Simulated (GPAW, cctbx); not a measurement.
# SnAu: deformation density and structure factors from DFT

Question: by how much does bonding change the X-ray structure factors of SnAu, how firmly does DFT give the change, and what does a routine refinement make of it?

The structure was built from the NiAs structure type, with a starting volume within about 10 % of a database entry's, and then relaxed; it need not be the stable form. All numbers below are calculated.

## 1. Relax the structure

The density hangs on the geometry, so cell and atoms are relaxed first, with the symmetry held. The cutoff is set higher than for the density because stress converges slowly with plane waves.

Settings: GPAW 26.7.0, PBE, 570 eV, 6×6×3 k-points (along the axes of the calculation cell), Fermi–Dirac width 0.1 eV, BFGS to 0.03 eV/Å.

```text
cell
1.0
     3.977854535    0.000000000    0.000000000
    -1.988927268    3.444923080    0.000000000
     0.000000000    0.000000000    5.968681865
Sn Au
2 2
Direct
0.000000000 0.000000000 0.000000000
0.000000000 0.000000000 0.500000000
0.333333333 0.666666667 0.250000000
0.666666667 0.333333333 0.750000000
```

```console
$ OMP_NUM_THREADS=1 mpirun -n 4 gpaw python run.py > gpaw.log
```

```text
BFGS:    0      -13.738893        2.973096
BFGS:    1      -13.990149        2.457958
BFGS:    2      -14.513405        1.046731
BFGS:    3      -14.616926        0.476556
...
BFGS:   11      -14.881471        0.601752
BFGS:   12      -14.953108        0.276448
BFGS:   13      -14.961917        0.017302
cell  3.7377 3.7377 7.8445  90.00 90.00 120.00
volume 94.908 A^3, largest force 0.000 eV/A, largest stress 0.12 GPa
```

The cell moved far, while the k-mesh and basis were chosen for the start, so the final shape may be somewhat biased.

After 13 steps the volume has changed by +16.0 % and the energy by -1.223 eV; the largest stress left is 0.12 GPa. It took 4 min on 4 cores of Arm Neoverse N1 (shared host), peak memory 1.1 GiB.

Relaxed structure: P6_3/mmc (no. 194), a = 3.7377 Å, b = 3.7377 Å, c = 7.8445 Å, α = 90.00°, β = 90.00°, γ = 120.00°.

```
atom  mult.    x    y    z
 Au1      2  1/3  2/3  1/4
 Sn1      2    0    0    0
```

## 2. The all-electron density

X-rays see the whole electron density, so the PAW density is rebuilt with its core regions. Subtracting spherical free atoms from the same code cancels the cores and leaves the deformation density Δρ, the part due to bonding.

Settings: PBE, 450 eV, 7×7×3 k-points (along the axes of the calculation cell), Fermi–Dirac width 0.1 eV; primitive cell of 4 atoms.

```console
$ OMP_NUM_THREADS=1 mpirun -n 4 gpaw python run.py > gpaw.log
```

```text
|iter:   1|       0s |  -15.807312 | +0.05 |       |
|iter:   2|       1s |  -15.538598 | -2.06 | -1.25 |
|iter:   3|       2s |  -14.840414 | -1.50 | -1.31 |
...
|iter:   7|       7s |  -14.823718c| -6.05 | -3.64 |
|iter:   8|       8s |  -14.823718c| -7.36 | -4.38c|
|iter:   9|       8s |  -14.823718c| -7.57c| -4.88c|
```

```text
grid (40, 40, 80)  electrons 258.000  moved by bonding 0.777 e
deformation density beyond 0.5 A of the nuclei: max 0.045, min -0.168 e/A^3
atom        x       y       z   Voronoi charge  moment
Au1    0.3333  0.6667  0.2500     -0.038       0.00
Au2    0.6667  0.3333  0.7500     -0.038       0.00
Sn3    0.0000  0.0000  0.0000      0.038       0.00
Sn4    0.0000  0.0000  0.5000      0.038       0.00
mean inner potential of superposed free atoms 21.665 V
total magnetic moment 0.000 muB
```

Deformation density in a plane through the shortest contact of the Au atom at the origin, in 0.01 e/Å³ (clipped at ±99); x from -1.6 to 4.5 Å, y from 2.4 down to -2.4 Å:

```text
  0  -1  -2  -3   0   0  -2  -2   0   1   1   0   0   0   0   0
 -1  -1  -1  -1  -1  -2  -2  -1   0   1   1   1   0   0  -1   0
  0   0   1   3   3   2   1   0   0   1   1   0   0  -1   0   0
  0   2   2   3   4   3   2   1   0   0   0  -1  -2  -1   0   1
  1   2   1  -4  -8  -2   2   2   1  -1  -3  -3  -4  -2   1   2
  2   2  -5  -4   .  -6  -1   3   2  -2  -1   .   0  -2   2   4
  1   1  -9   .   .   .  -5   4   3  -2   .   .   .  -1   2   4
  1   1  -3  -7   .  -7  -3   4   2  -2  -1   .  -1  -3   1   3
  0   0   0  -4  -8  -3   2   2   1  -2  -4  -3  -3  -2   0   2
  0   0   1   1   1   2   2   1   0  -1  -2  -1   0   0   0   1
  0   0   0   1   2   2   1   0   0  -1   0   0   1   1   0   0
  0   0   0   0   0   1   0   0  -1   0   0   0   1   1   1  -1
  0   0  -1   0   0   1   1   0   0   0   0   0   1   1   1  -1
```

Atoms in or within 0.15 Å of the plane: Au (0.0, 0.0), Sn (2.9, 0.0) Å. Dots mark points within about 0.45 Å of a nucleus; large values next to them are atomic features.

Au gains most (-0.04 e) and Sn loses most (+0.04 e), as electronegativity suggests. Along the shortest contact from the Au atom at the map's origin, Au–Sn at 2.92 Å, Δρ is +0.04 e/Å³ at the midpoint: little piles up between the atoms, as is usual in a metallic crystal, which this run finds. Point values carry grid noise of about 0.01 e/Å³. The run needed 9 iterations, 16 s.

## 3. From the density to structure factors

The Fourier components of Δρ, added to those of the free atoms, give the static X-ray structure factors; the Mott–Bethe relation turns them into the Fourier components V of the potential that fast electrons feel.

```text
static structure factors of the conventional cell: F in electrons, V (Mott-Bethe) in volts
   h  k  l      d  |F| table  |F| free   |F| DFT   change   |V| free  |V| DFT  change %
   0  0  2  3.9223    56.938    56.773    56.700   -0.073     0.912    0.966      6.0
   1  0  0  3.2369    15.054    15.136    15.184    0.048     2.967    2.943     -0.8
   1  0  1  2.9922   121.209   121.126   120.935   -0.191     6.791    6.874      1.2
   1  0  2  2.4966   147.814   147.771   147.511   -0.259     9.400    9.478      0.8
   1  0  3  2.0341   110.080   109.997   109.711   -0.286     5.362    5.419      1.1
   0  0  4  1.9611   200.046   199.910   199.546   -0.365    10.790   10.857      0.6
   1  1  0  1.8688   196.725   196.574   196.311   -0.263    10.361   10.405      0.4
   1  1  2  1.6871    49.411    49.320    49.130   -0.191     1.193    1.219      2.2
   1  0  4  1.6773    10.223    10.246    10.315    0.069     1.461    1.452     -0.6
   2  0  0  1.6185     9.905     9.927     9.976    0.048     1.401    1.395     -0.4
   2  0  1  1.5851   100.966   100.847   100.675   -0.171     4.366    4.387      0.5
   2  0  2  1.4961   123.105   122.991   123.047    0.056     6.054    6.048     -0.1
   1  0  5  1.4118    96.278    96.178    96.242    0.065     3.913    3.907     -0.2
   2  0  3  1.3762    95.210    95.117    95.181    0.064     3.815    3.810     -0.2
```

The largest X-ray change is -0.36 e on 004, 0.2 % of |F|. For electrons V goes as (Z − F)/g², so a change of F counts against Z − F, which is small at low angle and wherever the atoms' terms cancel: |V| of 002 moves by +6.0 % (0.91 to 0.97 V) against -0.1 % in |F|. The tabulated Hartree–Fock atoms differ from the free DFT atoms by up to 0.16 e, so the choice of reference atom matters too.

## 4. How cheap can the run be?

Cutoff and k-mesh: one is changed at a time, to find what the result needs.

```
         run  ΔF 004 (e)  ΔF 103 (e)  ΔF 110 (e)  q(Au) (e)  moved (e)  time
450 eV 7×7×3      -0.365      -0.286      -0.263     -0.038      0.777  16 s
250 eV 7×7×3      -0.355      -0.289      -0.251     -0.051      0.922  11 s
350 eV 7×7×3      -0.362      -0.285      -0.262     -0.039      0.796  18 s
750 eV 7×7×3      -0.365      -0.287      -0.263     -0.039      0.768  34 s
450 eV 2×2×1      -0.316      -0.260      -0.182     -0.086      0.794  10 s
450 eV 4×4×2      -0.343      -0.280      -0.283     -0.034      0.770  13 s
```

Within 0.01 e of the base on all three: 350 eV 7×7×3 and 750 eV 7×7×3. The largest error, 0.081 e, comes with 450 eV 2×2×1. The moved charge is off by up to 19 % among these runs. Times are from shared hosts.

## 5. What a spherical-atom refinement makes of it

Routine crystallography fits spherical atoms. To see the bias, intensities are simulated from tabulated atoms plus the DFT change ΔF, so that bonding alone can misfit (4090 reflections of the full sphere, merged to the counts below, to 0.45 Å, 0.5 % proportional noise plus counting noise, assumed isotropic U as listed, Δρ smeared by the mean U) and refined with cctbx over different ranges.

```
                    range  data      R1  GooF  U Au1 (true 0.0045)  U Sn1 (true 0.0054)  largest shift (Å)  Δρ max, min (e/Å³)
                 all data   246  0.0023  1.02               0.0045               0.0054             0.0000         0.45, -0.42
 low resolution, d > 0.84    47  0.0016  1.04               0.0044               0.0053             0.0000         0.14, -0.10
     high order, d < 0.75   184  0.0026  1.01               0.0045               0.0054             0.0000         0.29, -0.32
occupancies free, d > 0.7    76  0.0018  1.03               0.0045               0.0054             0.0000         0.17, -0.22
```

With all data GooF is 1.02, so at this noise the bonding hardly shows; the top residual peak lies 1.52 Å from Sn and 2.20 Å from Au. No U is off by more than 3 s.u. at low resolution. Symmetry fixes every coordinate, so the shifts are zero by construction. With Au1 held at 1 and the scale free, the other occupancies refine to Sn1 1.000(0.001), within three s.u. of full.

## 6. Answer

Bonding moves 0.78 e in the primitive cell of SnAu and changes the structure factors of the conventional cell in the table above by at most 0.36 e (004, 0.2 %), and among reflections above 2 % of the strongest by up to 0.7 % (104). The shortest bond, Au–Sn, has Δρ = +0.04 e/Å³ at its midpoint, with no localised bond charge. Within 0.01 e of the base on all three: 350 eV 7×7×3 and 750 eV 7×7×3. The largest error, 0.081 e, comes with 450 eV 2×2×1. The moved charge is off by up to 19 % among these runs. With all data GooF is 1.02, so at this noise the bonding hardly shows. Limits: static density, frozen cores, no spin–orbit coupling.

[Outputs are excerpts: Python notices, other lines and further rows are left out; steps that failed or that the build refused (PBEsol, TPSS) are not shown.]

[Logs are printed without paths, hosts, clocks, repeated set-up lines and the standing remarks that a program may print on its own settings, such as how far it seeks lower states.]
